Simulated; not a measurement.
## Gaps and decay in SnSe2/CdBr2 stacks

Aim: gap, minibands and decay constants of SnSe2/CdBr2 superlattices of several periods. The crystals are SnSe2 1T layers and CdBr2 1T layers, on a common net of side 3.84 Å (+0.0 % and -4.0 % against typed lattice constants near PBE's). Layer spacings come from each crystal relaxed along the normal on that net, and the joins take the mean spacing. The stacks are then relaxed. The first steps treat the bulk crystals alone. r2SCAN has lattice constants of its own, so the true strain differs.

Program: an electronic-structure code. Level of theory: r2SCAN+D3(BJ) DFT, plane waves, PAW files, in the first sound run; inputs show where later runs differ. Results are calculated unless marked as measured.

**1. Set-up**

The structure is trigonal, space group P-3m1 (No. 164). The conventional cell has a = 3.840 Å, b = 3.840 Å, c = 6.140 Å, α = 90.00°, β = 90.00°, γ = 120.00°. Nearest to Se lie 3 Sn at 2.73 Å. Sn has 6 Se at 2.73 Å nearest. Farther neighbours and most contacts between anions are not listed.

**2. Relaxing along the normal, strain 0, crystal SnSe2 1T layers**

The crystal is held to the common net and relaxed along the normal.

The input, input.yaml:

```yaml
crystal:
  lattice:
    - [3.84, 0.0, 0.0]
    - [-1.92, 3.3255375505, 0.0]
    - [0.0, 0.0, 6.14]
  atoms:
    - { symbol: Se, position: [0.3333333333, 0.6666666667, 0.0] }
    - { symbol: Sn, position: [0.0, 0.0, 0.2589576547] }
    - { symbol: Se, position: [0.6666666667, 0.3333333333, 0.5179153094] }
kpoints:
  mp_grid: { grid: [8, 8, 4] }
scf:
  occupations: { method: fixed }
  max_iter: 120
hamiltonian:
  xc: r2scan
  dispersion: d3bj
output: {}
relax:
  f_tol: 0.01
  max_steps: 40
  cell: { fix: [a, b, angles] }
```

Run with:

```bash
dft run input.yaml --threads 4 --pin off --max-ram 10240MiB --backend cpu --events-out ev --progress --plain --runs-dir out
```

Numbers of over 12 decimals in the logs are rounded to 6 here.

What it wrote:

```text
Warning: the engine holds no damping parameters fitted to this dispersion correction and functional, so the run takes those fitted to r2scan beside the three-body term, which d3bj leaves out (hamiltonian.dispersion, under Limitations)
Engine: dft, x86_64-unknown-linux-gnu
Pseudopotentials: kind: paw
Pseudopotential: Se, paw, valence charge 16, recommended cutoff 500 eV (meta_gga), Se.paw
Pseudopotential: Sn, paw, valence charge 14, recommended cutoff 500 eV (meta_gga), Sn.paw
Functional definition: r2SCAN
  parameter k0 = 0.174
  parameter k1 = 0.065
  parameter a1 = 4.9479
  exchange = r2scan_x(k0 = k0, k1 = k1, a1 = a1)
  correlation = r2scan_c
Crystal: 3 atoms, lattice volume = 78.408 Å³
Basis set: ecut = 500 eV, 1985 PW (Γ), exchange–correlation on 120×120×180 points (64 copies of the dense FFT grid, shifted against one another)
Bands: 28, of which v1, the nominal top of the filled ones, is band 23 counted from 1 (22 counted from 0)
Symmetry: 12 space group operations
Space group: P-3m1 (ITA 164), of the structure as read, at distance tolerance 4.3e-5 Å
k-points: 35 of 256
Non-local potential: Se, projectors of the file, l = 0: 2, l = 1: 2, l = 2: 3, l = 3: 1
Non-local potential: Sn, projectors of the file, l = 0: 2, l = 1: 2, l = 2: 2, l = 3: 2
PAW form: soft (Blöchl's): semilocal exchange-correlation on the pseudo side does not see the compensation charge
PAW frozen core: Se, regenerated for the run's functional (the file was generated under x = pbe(κ = 0.804, μ = 0.219515), c = pbe(β = 0.066725))
PAW frozen core: Sn, regenerated for the run's functional (the file was generated under x = pbe(κ = 0.804, μ = 0.219515), c = pbe(β = 0.066725))
PAW one-centre angular grid: Se, 590 points (default); XC on 160 Gauss nodes
PAW one-centre angular grid: Sn, 590 points (default); XC on 249 of its mesh's 2787 points in the sphere
Initial density: superposition of atomic densities (neutral atoms: chi_scale 0, normalization atom), corrected by the library's trained network
Initial wavefunctions: pseudopotential atomic-orbital guess
Functional: x = r2scan, c = r2scan; τ floored in thin density (d = 2e-4 eV/Å³)
SCF iter   1: F=—  HF=-16996.637217 eV  |F-HF|=—  |Δ(HF+E_count)|=         —  Δρ=6.70e-3  dr2=5.68e-2  dr2_τ=6.47e-3  ethr=1.77e-3  ⟨swp⟩=5.0  Hψ=3573  notcnv=0  defer=104
preconditioner: auto → Resta (q_TF=auto, 2.496 Å⁻¹)  ε∞=2.6  [insulator: Δε(μ)=1.004 eV  Ē_g=16.801 eV  n_scr=22 (ndim 8)  ℏωp=21.4 eV  f_vac=0.061  ε∞_Penn≈2.6]
SCF iter   2: F=—  HF=-16996.648635 eV  |F-HF|=—  |Δ(HF+E_count)|=   1.14e-2  Δρ=3.03e-3  dr2=5.16e-3  dr2_τ=2.40e-4  ethr=1.23e-4  ⟨swp⟩=3.0  Hψ=2109  notcnv=0  defer=104
SCF iter   3: F=—  HF=-16996.649069 eV  |F-HF|=—  |Δ(HF+E_count)|=   4.35e-4  Δρ=1.20e-3  dr2=7.86e-4  dr2_τ=1.45e-5  ethr=1.12e-5  ⟨swp⟩=2.9  Hψ=1744  notcnv=0  defer=70
automatic band count: iteration 3 solves 27 bands in place of 28: the levels show a gap, and the empty bands left out lie too high to hold charge; the band table lists the bands solved (type scf.n_extra_bands for more)
SCF iter   4: F=—  HF=-16996.649163 eV  |F-HF|=—  |Δ(HF+E_count)|=   9.42e-5  Δρ=2.18e-4  dr2=2.22e-5  dr2_τ=9.59e-7  ethr=1.71e-6  ⟨swp⟩=2.0  Hψ=1283  notcnv=0  defer=70
SCF iter   5: F=—  HF=-16996.649175 eV  |F-HF|=—  |Δ(HF+E_count)|=   1.17e-5  Δρ=6.52e-5  dr2=2.22e-6  dr2_τ=5.76e-8  ethr=4.83e-8  ⟨swp⟩=2.0  Hψ=1692  notcnv=0
SCF iter   6: F=-16996.649177 eV  HF=-16996.649177 eV  |F-HF|=1.21e-8  |Δ(HF+E_count)|=   1.55e-6  Δρ=7.78e-6  dr2=5.35e-8  dr2_τ=6.71e-10  ethr=2.17e-10  ⟨swp⟩=3.6  Hψ=3956  notcnv=0
SCF 1 converged in 6 iterations: F = -16996.649177 eV  dr2 = 5.35e-8
  greatest PAW one-centre occupation: 1.000 electrons in one spin orbital (limit 2), on the Se atom at site 2 (counted from 0), in its partial waves of l = 2
relax step   1: F+E_penalty+E_count = -16996.64917658 eV  Δ(F+E_penalty+E_count) = +0.000e0 eV  max|allowed force component| = 2.394e-1 eV/Å  Δτ_max = 0.0000 Å  P = -0.937 GPa  Ω = 78.408 Å³  fix = [a, b, alpha, beta, gamma]  reactions: a -0.879, b -0.879 GPa  (6 SCF iters, dr2 threshold 1.00e-7 eV, accepted)
Crystal: 3 atoms, lattice volume = 79.331 Å³
Initial density: handed on by an earlier stage of this run
Initial wavefunctions: those handed on with the density
iter 1 solved again at ethr=6.62e-5 eV; its pass at ethr=3.10e-3 eV (dr2=3.05e-2 eV) is discarded
SCF iter   1: F=—  HF=-16996.545715 eV  |F-HF|=—  |Δ(HF+E_count)|=         —  Δρ=5.91e-3  dr2=2.56e-2  dr2_τ=4.34e-2  ethr=6.62e-5  ⟨swp⟩=1.7  Hψ=4073  notcnv=0  defer=59
automatic band count: iteration 1 solves 27 bands in place of 28: the levels show a gap, and the empty bands left out lie too high to hold charge; the band table lists the bands solved (type scf.n_extra_bands for more)
preconditioner: auto → Resta (q_TF=auto, 2.491 Å⁻¹)  ε∞=2.7  [insulator: Δε(μ)=1.139 eV  Ē_g=16.516 eV  n_scr=22 (ndim 8)  ℏωp=21.3 eV  f_vac=0.110  ε∞_Penn≈2.7]
SCF iter   2: F=—  HF=-16996.618974 eV  |F-HF|=—  |Δ(HF+E_count)|=   7.33e-2  Δρ=2.86e-3  dr2=4.88e-3  dr2_τ=5.38e-5  ethr=5.57e-5  ⟨swp⟩=2.9  Hψ=1331  notcnv=0  defer=70
SCF iter   3: F=—  HF=-16996.619204 eV  |F-HF|=—  |Δ(HF+E_count)|=   2.30e-4  Δρ=6.59e-4  dr2=3.44e-4  dr2_τ=1.09e-5  ethr=1.06e-5  ⟨swp⟩=2.1  Hψ=1321  notcnv=0  defer=70
SCF iter   4: F=—  HF=-16996.619372 eV  |F-HF|=—  |Δ(HF+E_count)|=   1.67e-4  Δρ=1.82e-4  dr2=2.73e-5  dr2_τ=9.39e-7  ethr=7.48e-7  ⟨swp⟩=2.0  Hψ=1820  notcnv=0  defer=70
SCF iter   5: F=—  HF=-16996.619379 eV  |F-HF|=—  |Δ(HF+E_count)|=   7.49e-6  Δρ=6.04e-5  dr2=3.29e-6  dr2_τ=7.41e-8  ethr=5.93e-8  ⟨swp⟩=2.0  Hψ=1750  notcnv=0  defer=2
SCF iter   6: F=-16996.619381 eV  HF=-16996.619381 eV  |F-HF|=1.46e-7  |Δ(HF+E_count)|=   1.31e-6  Δρ=1.59e-5  dr2=2.19e-7  dr2_τ=2.83e-9  ethr=6.52e-10  ⟨swp⟩=3.1  Hψ=3998  notcnv=0
SCF 2 converged in 6 iterations: F = -16996.619381 eV  dr2 = 2.19e-7
relax step   2: F+E_penalty+E_count = -16996.61938091 eV  Δ(F+E_penalty+E_count) = +2.980e-2 eV  max|allowed force component| = 6.275e-1 eV/Å  Δτ_max = 0.0969 Å  P = +1.827 GPa  Ω = 79.331 Å³  energy of the carried Pulay correction = -3.467e-5 eV  fix = [a, b, alpha, beta, gamma]  (6 SCF iters, dr2 threshold 3.00e-7 eV, rejected (line search))
Crystal: 3 atoms, lattice volume = 78.960 Å³
iter 1 solved again at ethr=2.69e-5 eV; its pass at ethr=3.10e-3 eV (dr2=1.24e-2 eV) is discarded
SCF iter   1: F=—  HF=-16996.662257 eV  |F-HF|=—  |Δ(HF+E_count)|=         —  Δρ=4.04e-3  dr2=1.35e-2  dr2_τ=1.95e-2  ethr=2.69e-5  ⟨swp⟩=2.0  Hψ=3763  notcnv=0  defer=64
automatic band count: iteration 1 solves 27 bands in place of 28: the levels show a gap, and the empty bands left out lie too high to hold charge; the band table lists the bands solved (type scf.n_extra_bands for more)
preconditioner: auto → Resta (q_TF=auto, 2.493 Å⁻¹)  ε∞=2.7  [insulator: Δε(μ)=0.984 eV  Ē_g=16.396 eV  n_scr=22 (ndim 8)  ℏωp=21.3 eV  f_vac=0.082  ε∞_Penn≈2.7]
SCF iter   2: F=—  HF=-16996.655114 eV  |F-HF|=—  |Δ(HF+E_count)|=   7.14e-3  Δρ=1.97e-3  dr2=2.17e-3  dr2_τ=2.34e-5  ethr=2.69e-5  ⟨swp⟩=2.7  Hψ=1322  notcnv=0  defer=68
SCF iter   3: F=—  HF=-16996.655344 eV  |F-HF|=—  |Δ(HF+E_count)|=   2.30e-4  Δρ=5.38e-4  dr2=2.30e-4  dr2_τ=5.66e-6  ethr=4.71e-6  ⟨swp⟩=2.9  Hψ=1681  notcnv=0  defer=70
SCF iter   4: F=—  HF=-16996.655430 eV  |F-HF|=—  |Δ(HF+E_count)|=   8.57e-5  Δρ=1.45e-4  dr2=1.63e-5  dr2_τ=4.53e-7  ethr=5.01e-7  ⟨swp⟩=2.0  Hψ=1817  notcnv=0  defer=70
SCF iter   5: F=—  HF=-16996.655433 eV  |F-HF|=—  |Δ(HF+E_count)|=   2.71e-6  Δρ=4.45e-5  dr2=1.58e-6  dr2_τ=4.83e-8  ethr=3.53e-8  ⟨swp⟩=2.0  Hψ=1750  notcnv=0  defer=3
SCF iter   6: F=—  HF=-16996.655433 eV  |F-HF|=—  |Δ(HF+E_count)|=   3.27e-7  Δρ=1.29e-5  dr2=1.44e-7  dr2_τ=1.76e-9  ethr=3.44e-9  ⟨swp⟩=2.0  Hψ=1750  notcnv=0  defer=1
SCF iter   7: F=—  HF=-16996.655433 eV  |F-HF|=—  |Δ(HF+E_count)|=   1.32e-7  Δρ=3.48e-6  dr2=8.29e-9  dr2_τ=2.30e-10  ethr=3.13e-10  ⟨swp⟩=2.0  Hψ=1400  notcnv=0  defer=1
SCF iter   8: F=—  HF=-16996.655433 eV  |F-HF|=—  |Δ(HF+E_count)|=   4.03e-9  Δρ=6.64e-7  dr2=3.39e-10  dr2_τ=7.59e-12  ethr=1.80e-11  ⟨swp⟩=2.0  Hψ=1738  notcnv=0  defer=1
SCF iter   9: F=-16996.655433 eV  HF=-16996.655433 eV  |F-HF|=7.28e-12  |Δ(HF+E_count)|=  2.11e-10  Δρ=1.39e-7  dr2=1.87e-11  dr2_τ=6.32e-13  ethr=1.00e-12  ⟨swp⟩=6.7  Hψ=4649  notcnv=0
SCF 3 converged in 9 iterations: F = -16996.655433 eV  dr2 = 1.87e-11
relax step   3: F+E_penalty+E_count = -16996.65543315 eV  Δ(F+E_penalty+E_count) = -6.257e-3 eV  max|allowed force component| = 1.051e-2 eV/Å  Δτ_max = 0.0319 Å  P = -0.315 GPa  Ω = 78.960 Å³  energy of the carried Pulay correction = -2.078e-5 eV  fix = [a, b, alpha, beta, gamma]  reactions: a -0.493, b -0.493 GPa  (9 SCF iters, accepted)
[...]
relax step   4: F+E_penalty+E_count = -16996.65551459 eV  Δ(F+E_penalty+E_count) = -8.145e-5 eV  max|allowed force component| = 2.635e-3 eV/Å  Δτ_max = 0.0047 Å  P = -0.316 GPa  Ω = 79.160 Å³  energy of the carried Pulay correction = -2.826e-5 eV  fix = [a, b, alpha, beta, gamma]  reactions: a -0.495, b -0.495 GPa  (6 SCF iters, dr2 threshold 6.90e-9 eV, accepted)
Basis set: ecut = 500 eV, 1985 PW (Γ), exchange–correlation on 120×120×192 points (64 copies of the dense FFT grid, shifted against one another)
Initial wavefunctions: pseudopotential atomic-orbital guess (no wavefunctions were taken with the density)
iter 1 solved again at ethr=1.26e-7 eV; its pass at ethr=3.10e-3 eV (dr2=5.78e-5 eV) is discarded
SCF iter   1: F=—  HF=-16996.655526 eV  |F-HF|=—  |Δ(HF+E_count)|=         —  Δρ=4.69e-5  dr2=3.25e-8  dr2_τ=5.20e-9  ethr=1.26e-7  ⟨swp⟩=3.0  Hψ=6205  notcnv=0  defer=105
preconditioner: auto → Resta (q_TF=auto, 2.492 Å⁻¹)  ε∞=2.6  [insulator: Δε(μ)=1.043 eV  Ē_g=16.897 eV  n_scr=22 (ndim 8)  ℏωp=21.3 eV  f_vac=0.087  ε∞_Penn≈2.6]
SCF iter   2: F=—  HF=-16996.655541 eV  |F-HF|=—  |Δ(HF+E_count)|=   1.52e-5  Δρ=2.36e-5  dr2=8.19e-9  dr2_τ=1.34e-7  ethr=7.07e-11  ⟨swp⟩=2.3  Hψ=1637  notcnv=0  defer=68
SCF iter   3: F=—  HF=-16996.655544 eV  |F-HF|=—  |Δ(HF+E_count)|=   2.85e-6  Δρ=8.49e-7  dr2=2.36e-10  dr2_τ=1.52e-10  ethr=1.78e-11  ⟨swp⟩=2.2  Hψ=1231  notcnv=0  defer=71
SCF iter   4: F=—  HF=-16996.655544 eV  |F-HF|=—  |Δ(HF+E_count)|=   3.42e-9  Δρ=1.72e-7  dr2=3.07e-11  dr2_τ=1.53e-12  ethr=1.00e-12  ⟨swp⟩=6.5  Hψ=4634  notcnv=0
SCF iter   5: F=-16996.655544 eV  HF=-16996.655544 eV  |F-HF|=3.64e-12  |Δ(HF+E_count)|=  1.46e-11  Δρ=6.64e-8  dr2=6.25e-12  dr2_τ=1.63e-13  ethr=1.00e-12  ⟨swp⟩=6.0  Hψ=4449  notcnv=0
SCF 5 converged in 5 iterations: F = -16996.655544 eV  dr2 = 6.25e-12
relax step   5: F+E_penalty+E_count = -16996.65554405 eV  Δ(F+E_penalty+E_count) = -2.946e-5 eV  max|allowed force component| = 2.630e-3 eV/Å  Δτ_max = 0.0000 Å  P = -0.315 GPa  Ω = 79.160 Å³  fix = [a, b, alpha, beta, gamma]  reactions: a -0.495, b -0.495 GPa  stress off target by 4.39e-2 GPa on what of the cell is left free  SCF on the basis re-selected at this cell (its energy is not comparable with the rows above)  (5 SCF iters)
basis re-selected at this cell: Δ(F+E_penalty+E_count) = -2.946e-5 eV, ΔP = +0.000 GPa vs the last step (what re-selecting the basis moved, of the pressure what is left beyond the Pulay correction that the steps carried, after the strain that the cell walked since its last selection, with what the two solves' SCF thresholds leave and, on support functions, any second-order correction that the steps lacked; it is no measure of the basis error at this ecutwfc). The dense FFT grid was sized anew with the basis: this SCF ran on 30×30×48 points, the steps before it on 30×30×45, so part of this shift can come from that change (see relax.cell in the input reference). [rest of the remark cut]
SCF converged after 5 iterations
Free energy (F): -16996.655544 eV
Harris-Foulkes:  -16996.655544 eV  (|F-HF|=3.64e-12)
Internal energy: -16996.655544 eV  (E = F + TS)
E sigma→0 (E₀):  -16996.655544 eV
Fermi energy:    7.447059 eV
--- Per-component energies (eV) ---
  E_band       = -909.626563
  E_kinetic    = 424.533267
  E_local      = -6109.707976  (includes V_loc(G=0)·N_el)
  E_nonlocal   = -1221.996466
  E_hartree    = 3126.664311
  E_xc         = -569.591625
  E_vxc        = -313.736795  (∫ρ·V_xc dr)
  E_paw        = -8014.907011  (= ΣΔE_a)
  E_vpaw       = 41.263883  (= ΣTr[D̂ρ^β])
  E_aug_tail   = -0.000422  (compensation charges beyond the density's cutoff)
  E_vtau       = 16.689262  (kinetic-family band-sum trace: ∫τ·v_τ [+ j·A + Jᵃ·Aᵃ] dr)
  E_ewald      = -4628.359597
  E_disp       = -0.495805  (pairwise vdW)
  E_core_change = -2.794221  (= ΣΔE_core)
  E_smearing   = -0.000000  (= −TS)
  E_closure    = -0.000000  (closes the sum)
  Σ components = -16996.655544   (vs F -16996.655544, Δ=0.00e0)
--- Forces (eV/Å), atoms counted from 1 ---
  atom   1  Se    -0.00000000     0.00000000    -0.00262954
  atom   2  Sn     0.00000000    -0.00000000     0.00000000
  atom   3  Se    -0.00000000    -0.00000000     0.00262954
  max |Σ_I F_I| component: 9.25e-18 eV/Å
--- Stress (GPa, compression-positive) ---
       -0.494605       0.000000       0.000000
        0.000000      -0.494605       0.000000
        0.000000       0.000000       0.043924
  P = ⅓ Tr σ = -0.3151 GPa (-3.151 kbar)
--- Relaxed structure (4 steps of the walk, 3 accepted, 1 SCFs on fresh bases) ---
  F+E_penalty+E_count = -16996.65554405 eV   max|allowed force component| = 2.630e-3 eV/Å   (the final SCF, on the basis selected at the relaxed cell)
  cell:  # Å, volume = 79.1598 Å³
    - [3.840000, 0, 0]
    - [-1.920000, 3.325538, 0]
    - [0, 0, 6.198856]
  atoms:
    - { symbol: Se, position: [0.333333, 0.666667, 0.00596834] }
    - { symbol: Sn, position: [0, 0, 0.2589576547] }
    - { symbol: Se, position: [0.666667, 0.333333, 0.511947] }
```

Elapsed: 7.5 s, on 4 threads of Intel Xeon Platinum 8488C (Sapphire Rapids), shared host; peak memory 0.69 GiB.

The steps of the relaxation:

| step | energy less that of the first step (eV) | largest force component (eV/Å) | pressure (GPa) | volume (Å³) |
| --- | --- | --- | --- | --- |
| 1 | 0.0000 | 0.2394 | -0.94 | 78.41 |
| 2 | 0.0298 | 0.6275 | 1.83 | 79.33 |
| 3 | -0.0063 | 0.0105 | -0.32 | 78.96 |
| 4 | -0.0063 | 0.0026 | -0.32 | 79.16 |
| 5* | -0.0064 | 0.0026 | -0.32 | 79.16 |

Relaxation steps marked * repeat the geometry before them on a plane-wave basis chosen anew for their cell, so energy and pressure can jump there. Relaxation step 2 was tried and not accepted.

Forces are held to the 12 operations that the run works with; a distortion that breaks them can't arise in this run.

| conventional cell, symmetrised | before | after | change |
| --- | --- | --- | --- |
| a (Å) | 3.840 | 3.840 | -0.0 % |
| b (Å) | 3.840 | 3.840 | -0.0 % |
| c (Å) | 6.140 | 6.199 | +1.0 % |
| volume (Å³/atom) | 26.14 | 26.39 | +1.0 % |

The atoms that moved most (Å, as changes of fractional coordinates times the final cell):

| atom | dx | dy | dz | length |
| --- | --- | --- | --- | --- |
| Se3 | 0.000 | 0.000 | -0.037 | 0.037 |
| Se1 | 0.000 | 0.000 | 0.037 | 0.037 |

Final coordinates:

```xyz
3
Lattice="3.8400 0.0000 0.0000 -1.9200 3.3255 0.0000 0.0000 0.0000 6.1989" Properties=species:S:1:pos:R:3 pbc="T T T"
Se    0.0000    2.2170    0.0370
Sn    0.0000    0.0000    1.6052
Se    1.9200    1.1085    3.1735
```

Numbers from this step:

```
free energy  : -16996.6555 eV
Fermi energy : 7.447 eV
pressure     : -0.3151 GPa
```

The relaxation ends with a largest force component of 0.0026 eV/Å.

**3. Band edges, strain 0, crystal SnSe2 1T layers**

This step: r2SCAN DFT, plane waves, PAW files.

The band edges of this cell are searched, off the mesh as well.

The input, input.yaml:

```yaml
crystal:
  lattice:
    - [3.84, 0.0, 0.0]
    - [-1.92, 3.3255375505, 0.0]
    - [0.0, 0.0, 6.1988564576]
  atoms:
    - { symbol: Se, position: [0.3333333333, 0.6666666667, 0.0059683442] }
    - { symbol: Sn, position: [0.0, 0.0, 0.2589576547] }
    - { symbol: Se, position: [0.6666666667, 0.3333333333, 0.5119469652] }
kpoints:
  mp_grid: { grid: [8, 8, 4] }
  band_path: { path: [VBM, CBM], npoints: 24 }
scf:
  occupations: { method: fixed }
  max_iter: 120
hamiltonian:
  xc: r2scan
output:
  eigenvalues: true
checkpoint:
  write: SnSe2.run
  compress: false
  write_wavefunctions: false
```

What it wrote:

```text
[...]
Crystal: 3 atoms, lattice volume = 79.160 Å³
Basis set: ecut = 500 eV, 1985 PW (Γ), exchange–correlation on 120×120×192 points (64 copies of the dense FFT grid, shifted against one another)
Bands: 28, of which v1, the nominal top of the filled ones, is band 23 counted from 1 (22 counted from 0)
Symmetry: 12 space group operations
[...]
k-points: 35 of 256
[...]
SCF iter   1: F=—  HF=-16996.146459 eV  |F-HF|=—  |Δ(HF+E_count)|=         —  Δρ=6.57e-3  dr2=5.67e-2  dr2_τ=6.89e-3  ethr=1.77e-3  ⟨swp⟩=5.0  Hψ=3577  notcnv=0  defer=102
[...]
SCF iter   6: F=-16996.159739 eV  HF=-16996.159739 eV  |F-HF|=1.06e-8  |Δ(HF+E_count)|=   1.54e-6  Δρ=7.24e-6  dr2=4.71e-8  dr2_τ=5.71e-10  ethr=2.17e-10  ⟨swp⟩=7.7  Hψ=4472  notcnv=0
SCF 1 converged in 6 iterations: F = -16996.159739 eV  dr2 = 4.71e-8
[...]
NSCF: frozen V_eff on 34 k-points
[...]
SCF converged after 6 iterations
Free energy (F): -16996.159739 eV
[...]
Internal energy: -16996.159739 eV  (E = F + TS)
E sigma→0 (E₀):  -16996.159739 eV
Fermi energy:    7.446969 eV
[...]
--- Band table (eV; the first three rows and the last of 35) ---
  k-point 0: bands = [... 19 lower, 6.8387, 7.1151, 7.1151, 7.4027, 8.8425, 10.9774, 12.4832, 12.4832, ... 1 higher]
  k-point 1: bands = [... 19 lower, 6.7771, 6.7771, 7.2065, 7.2065, 9.6784, 10.9679, 12.3422, 12.3422, ... 1 higher]
  k-point 2: bands = [... 19 lower, 6.7348, 6.7348, 7.2794, 7.2794, 10.2185, 10.9169, 12.2089, 12.2089, ... 1 higher]
  k-point 34: bands = [... 19 lower, 3.5101, 4.1497, 6.9778, 7.1067, 9.9253, 12.5873, 12.6317, 13.9679, ... 1 higher]
```

Wall time 5.1 s (4 threads); peak memory 0.63 GiB.

In the SCF lines HF is the Harris–Foulkes energy and dr2 the Hartree energy of the density residual, in eV; the loop may stop once dr2 is under the threshold and the program's other checks hold. Hψ counts applications of the Hamiltonian.

This step gave:

| Quantity | Value |
| --- | --- |
| free energy | -16996.1597 eV |
| gap on the k-mesh | 1.043 eV |
| gap on path | 0.8898 eV, by band count; negative where bands overlap |
| edge places on path | 0, 0.7258 1/A along the path |

The electronic bands at the labelled points (eV, zero at the Fermi level (highest filled level under fixed occupations); # counts the bands kept):

| point | #3 | #4 | #5 | #6 | #7 | #8 | #9 | #10 |
| --- | --- | --- | --- | --- | --- | --- | --- | --- |
| VBM | -1.78 | -0.61 | -0.45 | 0.04 | 2.47 | 4.48 | 4.66 | 5.48 |
| halfway | -2.63 | -1.92 | -0.80 | -0.24 | 1.71 | 4.80 | 5.96 | 6.91 |
| CBM | -2.39 | -2.19 | -0.85 | -0.58 | 0.93 | 4.69 | 5.86 | 6.44 |

The searched edges give 0.890 eV, under the 1.04 eV of the mesh, which misses an edge.

(Continued in part 2 of 5.)

[Logs are printed without paths, hosts, clocks, repeated set-up lines and the standing remarks that a program may print on its own settings, such as how far it seeks lower states.]

[Hosts, paths, dates, database ids (printed as entryN), source tags and the programs' standing remarks are cut or masked in the printed files.]
